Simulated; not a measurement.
# CdO (model cell, started as layered BN type): phonon inputs changed

Which inputs matter for the phonons of CdO (model cell, started as layered BN type), and which break the run?

Main program and level: unnamed code; DFT LDA, scalar-relativistic, plane waves, PAW; PAW set soft_1.

The structure was built from a prototype and need not be the compound's stable phase.

### 1. Starting point

It takes space group P6_3/mmc (No. 194, hexagonal). The conventional cell has a = 3.800 Å, b = 3.800 Å, c = 4.673 Å, α = 90.00°, β = 90.00°, γ = 120.00°. Nearest to Cd lie 5 O at 2.19 to 2.34 Å. Nearest to O lie 5 Cd at 2.19 to 2.34 Å. Farther neighbours and most contacts between anions are not listed.

### 2. Zone-centre response

The cell comes from relaxations at this level that are not shown. The zone centre comes first: it holds the modes that light can see, as far as symmetry allows. No field response is asked, since the mesh shows no gap.

Contents of input.yaml:

```yaml
crystal:
  lattice:
    - [3.8002637615, 2.9296e-06, 0.0]
    - [-1.9001344179, 3.2911234937, 0.0]
    - [0.0, 0.0, 4.6729525472]
  atoms:
    - { symbol: Cd, position: [0.3333333333, 0.6666666667, 0.25] }
    - { symbol: Cd, position: [0.6666666667, 0.3333333333, 0.75] }
    - { symbol: O, position: [0.6666666667, 0.3333333333, 0.25] }
    - { symbol: O, position: [0.3333333333, 0.6666666667, 0.75] }
kpoints:
  mp_grid: { grid: [12, 12, 12] }
hamiltonian:
  xc: lda
  pseudopotentials: { kind: paw, paw: { folder: soft_1 }, xc_functional: pbe }
scf:
  occupations: { method: methfessel_paxton, width: 0.2 }
output:
  eigenvalues: true
phonons:
  method: dfpt
```

Command:

```sh
dft run input.yaml --threads 4 --pin off --max-ram 10240MiB --backend cpu --events-out ev --progress --plain --runs-dir out
```

Numbers of over 12 decimals in the logs are rounded to 6 here.

What it wrote:

```text
Engine: dft, aarch64-unknown-linux-gnu
Pseudopotentials: kind: paw
Pseudopotential: Cd, paw, valence charge 20, recommended cutoff 420 eV (normal), soft_1/Cd.paw
Pseudopotential: O, paw, valence charge 6, recommended cutoff 420 eV (normal), soft_1/O.paw
Functional definition: SPW92
  exchange = slater_x
  correlation = pw_c
Crystal: 4 atoms, lattice volume = 58.445 Å³
Basis set: ecut = 420 eV, 1143 PW (Γ), exchange–correlation on 54×54×64 points (8 copies of the dense FFT grid, shifted against one another)
Bands: 32, of which v1, the nominal top of the filled ones, is band 26 counted from 1 (25 counted from 0)
Symmetry: 24 space group operations
k-points: 476 of 1728 (irreducible under 2 space group operations, time reversal used)
Non-local potential: Cd, projectors of the file, l = 0: 3, l = 1: 2, l = 2: 2, l = 3: 1
Non-local potential: O, projectors of the file, l = 0: 2, l = 1: 2, l = 2: 1
PAW form: soft (Blöchl's): semilocal exchange-correlation on the pseudo side does not see the compensation charge
PAW frozen core: Cd, regenerated for the run's functional, and the local potential with it (the file was generated under x = pbe(κ = 0.804, μ = 0.219515), c = pbe(β = 0.066725))
PAW frozen core: O, regenerated for the run's functional, and the local potential with it (the file was generated under x = pbe(κ = 0.804, μ = 0.219515), c = pbe(β = 0.066725))
PAW one-centre angular grid: Cd, 590 points (default); XC on 64 Gauss nodes
PAW one-centre angular grid: O, 110 points (default); XC on 64 Gauss nodes
Initial density: superposition of atomic densities (chi_scale 0.1, normalization cell, long waves kept (reshape's long-wave potential 0.00 eV rms))
Initial wavefunctions: pseudopotential atomic-orbital guess
Functional: x = slater, c = lda
SCF iter   1: F=—  HF=-17346.345907 eV  |F-HF|=—  |Δ(HF+E_count)|=         —  Δρ=8.50e-2  dr2=3.20e0  ethr=3.10e-3  ⟨swp⟩=4.7  Hψ=53260  notcnv=0
preconditioner: auto → Resta (q_TF=auto, 2.676 Å⁻¹)  ε∞=5.1  [insulator: Δε(μ)=0.339 eV  Ē_g=14.431 eV  σ=0.200 eV  W_gap=0.56  n_scr=20 (ndim 8)  ℏωp=29.1 eV  f_vac=0.073  D(μ)=0.33/eV (n_scr^D=0)  ε∞_Penn≈5.1]
SCF iter   2: F=—  HF=-17345.462238 eV  |F-HF|=—  |Δ(HF+E_count)|=   8.84e-1  S|Δr|=    0.00e0  Δρ=2.48e-2  dr2=3.34e-1  ethr=3.10e-3  ⟨swp⟩=2.2  Hψ=29360  notcnv=0  defer=893
SCF iter   3: F=—  HF=-17345.431348 eV  |F-HF|=—  |Δ(HF+E_count)|=   3.09e-2  S|Δr|=    0.00e0  Δρ=1.29e-2  dr2=8.56e-2  ethr=6.42e-4  ⟨swp⟩=1.7  Hψ=19651  notcnv=0  defer=889
SCF iter   4: F=—  HF=-17345.424176 eV  |F-HF|=—  |Δ(HF+E_count)|=   7.17e-3  S|Δr|=    0.00e0  Δρ=5.38e-3  dr2=2.44e-2  ethr=1.65e-4  ⟨swp⟩=2.0  Hψ=25692  notcnv=0  defer=889
SCF iter   5: F=—  HF=-17345.419232 eV  |F-HF|=—  |Δ(HF+E_count)|=   4.94e-3  S|Δr|=    0.00e0  Δρ=1.18e-3  dr2=1.46e-3  ethr=4.70e-5  ⟨swp⟩=2.0  Hψ=21042  notcnv=0  defer=889
SCF iter   6: F=—  HF=-17345.419299 eV  |F-HF|=—  |Δ(HF+E_count)|=   6.65e-5  S|Δr|=    0.00e0  Δρ=3.02e-4  dr2=8.30e-5  ethr=2.80e-6  ⟨swp⟩=1.1  Hψ=14544  notcnv=0  defer=889
SCF iter   7: F=—  HF=-17345.419312 eV  |F-HF|=—  |Δ(HF+E_count)|=   1.29e-5  S|Δr|=    0.00e0  Δρ=6.10e-5  dr2=1.81e-6  ethr=1.60e-7  ⟨swp⟩=2.0  Hψ=21932  notcnv=0  defer=889
SCF iter   8: F=—  HF=-17345.419314 eV  |F-HF|=—  |Δ(HF+E_count)|=   2.86e-6  S|Δr|=    0.00e0  Δρ=7.19e-6  dr2=2.74e-8  ethr=3.49e-9  ⟨swp⟩=2.0  Hψ=22965  notcnv=0  defer=889
SCF iter   9: F=—  HF=-17345.419314 eV  |F-HF|=—  |Δ(HF+E_count)|=   9.68e-9  S|Δr|=    0.00e0  Δρ=1.15e-6  dr2=6.70e-10  ethr=5.27e-11  ⟨swp⟩=2.7  Hψ=23702  notcnv=0  defer=889
SCF iter  10: F=—  HF=-17345.419314 eV  |F-HF|=—  |Δ(HF+E_count)|=  3.17e-10  S|Δr|=    0.00e0  Δρ=3.85e-7  dr2=5.49e-11  ethr=1.29e-12  ⟨swp⟩=2.0  Hψ=26663  notcnv=0  defer=889
SCF iter  11: F=—  HF=-17345.419314 eV  |F-HF|=—  |Δ(HF+E_count)|=  7.28e-12  S|Δr|=    0.00e0  Δρ=2.25e-7  dr2=2.25e-11  ethr=1.00e-12  ⟨swp⟩=10.1  Hψ=76288  notcnv=0
SCF iter  12: F=-17345.419314 eV  HF=-17345.419314 eV  |F-HF|=7.28e-12  |Δ(HF+E_count)|=    0.00e0  S|Δr|=    0.00e0  Δρ=4.64e-8  dr2=9.31e-13  ethr=1.00e-12  ⟨swp⟩=5.0  Hψ=52978  notcnv=0
SCF 1 converged in 12 iterations: F = -17345.419314 eV  dr2 = 9.31e-13
  greatest PAW one-centre occupation: 1.000 electrons in one spin orbital (limit 2), on the Cd atom at site 1 (counted from 0), in its partial waves of l = 0
DFPT response loops at Γ: preconditioner auto → Kerker (q_TF=auto, 2.676 Å⁻¹) (partly filled bands, converged f_vac=0.122); β = 1.00, the filter's whole step (`scf.mixing.beta` (0.50) is not read by the response loops under this deck's `scf.mixing.preconditioner`; to damp them name `kerker` or `kerker_dos`, under which they read `scf.mixing.beta`, and type it under 1.00, their step now; both keys bind the ground state too); Broyden in place of MSR1
SCF converged after 12 iterations
Stability not checked: this state was not tested for a lower state beside it, because cold or Methfessel-Paxton smearing, or corrected tetrahedra, fill the levels in a way that the test cannot read (fill_not_monotonic; see scf.lower_state_search)
Free energy (F): -17345.419314 eV
Harris-Foulkes:  -17345.419314 eV  (|F-HF|=7.28e-12)
Internal energy: -17345.425325 eV  (E = F + TS)
E sigma→0 (E₀):  -17345.420817 eV
Entropy (-TS):   0.006010 eV (1.503 meV/atom)
Fermi energy:    10.277331 eV
--- Per-component energies (eV) ---
  E_band       = -821.614760
  E_kinetic    = 1216.515045
  E_local      = -6996.390639  (includes V_loc(G=0)·N_el)
  E_nonlocal   = 367.469812
  E_hartree    = 3185.696061
  E_xc         = -451.512410
  E_vxc        = -572.463281  (∫ρ·V_xc dr)
  E_paw        = -8231.329264  (= ΣΔE_a)
  E_vpaw       = -1208.139888  (= ΣTr[D̂ρ^β])
  E_aug_tail   = 0.002043  (compensation charges beyond the density's cutoff)
  E_ewald      = -6437.602956
  E_core_change = 1.726982  (= ΣΔE_core)
  E_smearing   = 0.006010  (= −TS)
  E_closure    = -0.000000  (closes the sum)
  Σ components = -17345.419314   (vs F -17345.419314, Δ=0.00e0)
--- Band table (eV; the first three rows and the last of 476) ---
  k-point 0: bands = [... 22 lower, 9.2728, 9.2728, 9.9781, 9.9908, 9.9908, 14.5307, 18.5925, 20.5001, ... 2 higher]
  k-point 1: bands = [... 22 lower, 9.2932, 9.2932, 9.9872, 9.9872, 10.2698, 14.5482, 18.6289, 20.4711, ... 2 higher]
  k-point 2: bands = [... 22 lower, 9.3515, 9.3515, 9.9749, 9.9749, 10.8784, 14.5794, 18.7621, 20.3962, ... 2 higher]
  k-point 475: bands = [... 22 lower, 7.9540, 7.9540, 10.1617, 10.1617, 15.6659, 15.6659, 17.8285, 17.8285, ... 2 higher]
--- Phonons (Γ-DFPT): 4 representative perturbations + reference, on 476 of 1728 k-points (Σ response iterations 16) ---
  k mesh reduced under 2 symmetry operations, with k and −k counted as one. Each operation leaves every solved perturbation unchanged. A smaller set is not used because it would not reduce the number of displacements times k-points to solve
  ASR residual: 3.810e-5 → 0.000e0 eV/Å²; symmetrization residual: 3.105e-4 eV/Å²
  ASR residual per site (eV/Å²): 1.10e-5 1.10e-5 3.81e-5 3.81e-5
  Γ frequencies (cm⁻¹): 0.00 0.00 0.00 93.34 93.34 146.60 240.82 360.33 360.33 376.31 394.55 394.55
  non-analytic LO–TO correction: not included (Born effective charges unavailable; polar crystals: no LO–TO splitting at Γ)
```

Wall time 2.1 min (4 threads of Arm Neoverse V1, shared host); peak memory 2.3 GiB.

This step gave:

```yaml
volume_per_atom: 14.61 Å³
gap_on_the_k_mesh: 0 eV
sum_rule_residual_before_enforcement: 3.81e-5 eV/Å²
point_group: 6/mmm
highest_optical_mode_at_the_zone_centre_no_lo_to_term: 394.6 cm⁻¹
lowest_optical_zone_centre_mode: 93.34 cm⁻¹
```

Patterns of degenerate modes are one choice out of their space. Modes at Γ, with each element's share of the kinetic energy:

```csv
mode,frequency (cm⁻¹),symmetry,Cd %,O %
1,0.0,acoustic,88,12
2,0.0,acoustic,88,12
3,0.0,acoustic,88,12
4,93.3,E2g,91,9
5,93.3,E2g,91,9
6,146.6,B1g,96,4
7,240.8,A2u,12,88
8,360.3,E1u,12,88
9,360.3,E1u,12,88
10,376.3,B1g,4,96
11,394.6,E2g,9,91
12,394.6,E2g,9,91
```

Displacements in mode 4 (93.3 cm⁻¹), the largest set to 1:
```
Cd1  0.00 -1.00  0.00
Cd2  0.00  1.00  0.00
O3   0.00 -0.84  0.00
O4   0.00  0.84  0.00
```

Displacements in mode 11 (394.6 cm⁻¹), the largest set to 1:
```
Cd1  0.00  0.12  0.00
Cd2  0.00 -0.12  0.00
O3   0.00 -1.00  0.00
O4   0.00  1.00  0.00
```

Before it was imposed, the acoustic sum rule was missed by 3.8e-5 eV/Å². Small misses are needed for a sound result but don't prove that mesh and cutoff are converged. The lowest optical mode is real, 93.3 cm⁻¹.

### 3. Response at finite wavevector

Stability and thermal properties need the whole zone. Linear response on a 2×2×2 q mesh gives force constants as far as a supercell of that size would.

input.yaml, as its differences from that of step 2:

```diff
@@ -21 +21,9 @@
   method: dfpt
+  qmesh: [2, 2, 2]
+  temperatures: { t_max: 1000, t_step: 50 }
+  qpath:
+    path:
+      - [[0.0, 0.0, 0.0], [0.5, 0.0, 0.0], [0.33333333, 0.33333333, 0.0], [0.0, 0.0, 0.0], [0.0, 0.0, 0.5], [0.5, 0.0, 0.5], [0.33333333, 0.33333333, 0.5], [0.0, 0.0, 0.5]]
+      - [[0.5, 0.0, 0.5], [0.5, 0.0, 0.0]]
+      - [[0.33333333, 0.33333333, 0.5], [0.33333333, 0.33333333, 0.0]]
+    npoints: 10
```

What it wrote:

```text
Warning: phonons: the dynamical matrix that this run interpolates holds no multipole term above the dipole-dipole one, and a site of this crystal is no centre of inversion, so its interpolated transverse optical and acoustic branches and sound speeds can stay off near Gamma, and the density of states and the thermodynamics with them. What a run solves at a wave vector of phonons.qpoints, Gamma apart, where the deck admits one, is free of this, and under fd what a larger phonons.supercell samples
[...]
Crystal: 4 atoms, lattice volume = 58.445 Å³
Basis set: ecut = 420 eV, 1143 PW (Γ), exchange–correlation on 54×54×64 points (8 copies of the dense FFT grid, shifted against one another)
Bands: 32, of which v1, the nominal top of the filled ones, is band 26 counted from 1 (25 counted from 0)
Symmetry: 24 space group operations
k-points: 133 of 1728
[...]
SCF iter   1: F=—  HF=-17346.345900 eV  |F-HF|=—  |Δ(HF+E_count)|=         —  Δρ=8.50e-2  dr2=3.20e0  ethr=3.10e-3  ⟨swp⟩=4.8  Hψ=14896  notcnv=0
[...]
SCF iter  12: F=-17345.419314 eV  HF=-17345.419314 eV  |F-HF|=7.28e-12  |Δ(HF+E_count)|=  3.64e-12  S|Δr|=    0.00e0  Δρ=4.63e-8  dr2=9.30e-13  ethr=1.00e-12  ⟨swp⟩=5.0  Hψ=14791  notcnv=0
SCF 1 converged in 12 iterations: F = -17345.419314 eV  dr2 = 9.30e-13
[...]
iter 1 solved again at ethr=6.33e-8 eV; its pass at ethr=3.10e-3 eV (dr2=3.29e-5 eV) is discarded
SCF iter   1: F=—  HF=-17345.419314 eV  |F-HF|=—  |Δ(HF+E_count)|=         —  Δρ=2.80e-7  dr2=4.42e-11  ethr=6.33e-8  ⟨swp⟩=3.0  Hψ=26318  notcnv=0
eigensolver tolerance schedule: the retry pair's looser diagonalisation over-reported the residual by 744296.63 of it (diagonalisation noise at an unbounded share of the residual, at the tolerance the schedule requests for it); recorded, not acted on — ethr = c·dr2/N_el stays at c = 1.0e-1
[...]
SCF iter   2: F=—  HF=-17345.419314 eV  |F-HF|=—  |Δ(HF+E_count)|=   5.93e-7  S|Δr|=    0.00e0  Δρ=3.32e-7  dr2=5.62e-11  ethr=1.00e-12  ⟨swp⟩=2.9  Hψ=8364  notcnv=0
[...]
SCF iter   4: F=-17345.419314 eV  HF=-17345.419314 eV  |F-HF|=3.64e-12  |Δ(HF+E_count)|=  7.28e-12  S|Δr|=    0.00e0  Δρ=6.28e-8  dr2=2.22e-12  ethr=1.00e-12  ⟨swp⟩=2.8  Hψ=8942  notcnv=0
SCF 2 converged in 4 iterations: F = -17345.419314 eV  dr2 = 2.22e-12
phonons: the bands overlap, so this run is a metal and interpolates without the dipole-dipole term. If the crystal is really an insulator or semiconductor, its LO-TO splitting is missing
NSCF: frozen V_eff on 133 k-points
[...]
DFPT response loops at q = (0, 0, 0) (fractional): preconditioner auto → Kerker (q_TF=auto, 2.676 Å⁻¹) (partly filled bands, converged f_vac=0.122); β = 1.00, the filter's whole step (`scf.mixing.beta` (0.50) is not read by the response loops under this deck's `scf.mixing.preconditioner`; to damp them name `kerker` or `kerker_dos`, under which they read `scf.mixing.beta`, and type it under 1.00, their step now; both keys bind the ground state too); Broyden in place of MSR1
[...]
SCF converged after 12 iterations
[...]
Free energy (F): -17345.419314 eV
[...]
Internal energy: -17345.425325 eV  (E = F + TS)
E sigma→0 (E₀):  -17345.420817 eV
Entropy (-TS):   0.006010 eV (1.503 meV/atom)
Fermi energy:    10.277331 eV
[...]
--- Band table (eV; the first three rows and the last of 133) ---
  k-point 0: bands = [... 22 lower, 9.2728, 9.2728, 9.9781, 9.9908, 9.9908, 14.5307, 18.5925, 20.5001, ... 2 higher]
  k-point 1: bands = [... 22 lower, 9.2932, 9.2932, 9.9872, 9.9872, 10.2698, 14.5482, 18.6289, 20.4711, ... 2 higher]
  k-point 2: bands = [... 22 lower, 9.3515, 9.3515, 9.9749, 9.9749, 10.8784, 14.5794, 18.7621, 20.3962, ... 2 higher]
  k-point 132: bands = [... 22 lower, 7.5169, 7.5169, 10.2635, 10.2635, 17.1587, 17.1587, 17.3063, 17.3063, ... 2 higher]
--- Phonons (Γ-DFPT): 4 representative perturbations + reference (Σ response iterations 16) ---
  ASR residual: 3.030e-5 → 0.000e0 eV/Å²; symmetrization residual: 2.674e-6 eV/Å²
  ASR residual per site (eV/Å²): 1.08e-5 1.08e-5 3.03e-5 3.03e-5
[...]
--- Phonons (arbitrary-q DFPT): 4 irreducible q on the 2×2×2 mesh ---
  q = [0.0000, 0.0000, 0.0000] (star 1, of the zone-centre solve; hermiticity 6.77e-7, symmetrization 1.86e-8): -0.00 -0.00 0.00 93.34 93.34 146.60 240.82 360.32 360.32 376.31 394.55 394.55
  q = [0.0000, 0.0000, -0.5000] (star 1, 4 solved perturbations in 1302 linear systems a pass and spin channel, the states on 518 of 1728 k-point pairs; hermiticity 5.66e-7, symmetrization 3.21e-8): 68.44 68.44 68.44 68.44 148.88 148.88 376.65 376.65 376.65 376.65 383.85 383.85
[...]
sum rule: each row above includes the acoustic sum rule's correction from the zone centre's row sums; it moved no ω² by more than (0.72 cm⁻¹)²
  mesh force constants: q→R imaginary residual 1.44e-17; ASR residual 3.030e-5 → 0.000e0 eV/Å²; symmetrization residual 7.105e-15 eV/Å²
  interpolated dispersion: 93 rows × 12 modes
  density of states and harmonic sums: on the 20×20×14 q-mesh, interpolated from the force constants of a 2×2×2 supercell (no non-analytic term)
  largest difference from the sums on the solved wave vectors: F 7.39e-2 eV, S 1.06e-4 and C_V 3.23e-5 eV/K
  zero-point energy: 0.182893 eV/cell   skipped modes (ω ≤ 0): 3   left out of the sums: 4.46e-5 of the cell's modes: C_V's classical limit lies that fraction below 3 k_B per atom; for a crystal, a wire or a layer, F and S can be off by more, and a phonons.interpolated_qmesh denser along its periods is the remedy for the sampling
```

Wall time 7.6 min (4 threads); peak memory 2.3 GiB.

This step gave:

```
sum-rule residual before enforcement                       : 3.03e-5 eV/Å²
lowest frequency on the path                               : 0 cm⁻¹
highest frequency on the path or at a solved wavevector    : 465.2 cm⁻¹
mean frequency                                             : 245.9 cm⁻¹
Debye temperature (second moment)                          : 528 K
logarithmic mean frequency                                 : 196.9 cm⁻¹
lowest mode on the q mesh (acoustic modes at Γ apart)      : 34.49 cm⁻¹
zero-point energy per atom                                 : 45.72 meV
heat capacity at 300 K                                     : 21.65 J/(mol atoms K)
vibrational entropy at 300 K                               : 28.15 J/(mol atoms K)
edges of the widest gap between branches, on path and mesh : 195.8, 226.9 cm⁻¹
```

Frequencies (cm⁻¹) solved at each irreducible wavevector; negative means imaginary. Frequencies by wavevector, by row:

```csv
q in reciprocal lattice units,star,mode 1,mode 2,mode 3,mode 4,mode 10,mode 11,mode 12
0 0 0,1,0,0,0,93.3,376.3,394.6,394.6
0 0 -0.5,1,68.4,68.4,68.4,68.4,376.6,383.9,383.9
0 -0.5 0,3,34.5,87,111.4,119.4,425.8,439.6,455.7
0 -0.5 -0.5,3,85.6,85.6,108.8,108.8,404.2,463.5,463.5
```

Symmetry leaves 4 wavevectors to solve. The lowest mode among them, the acoustic zeros apart, lies at q = (0, -0.5, 0) and is real, 34.5 cm⁻¹.

(Part 1 of 2 ends here.)

[Logs are printed without paths, hosts, clocks, repeated set-up lines and the standing remarks that a program may print on its own settings, such as how far it seeks lower states.]

[Hosts, paths, dates, database ids (printed as entryN), source tags and the programs' standing remarks are cut or masked in the printed files.]
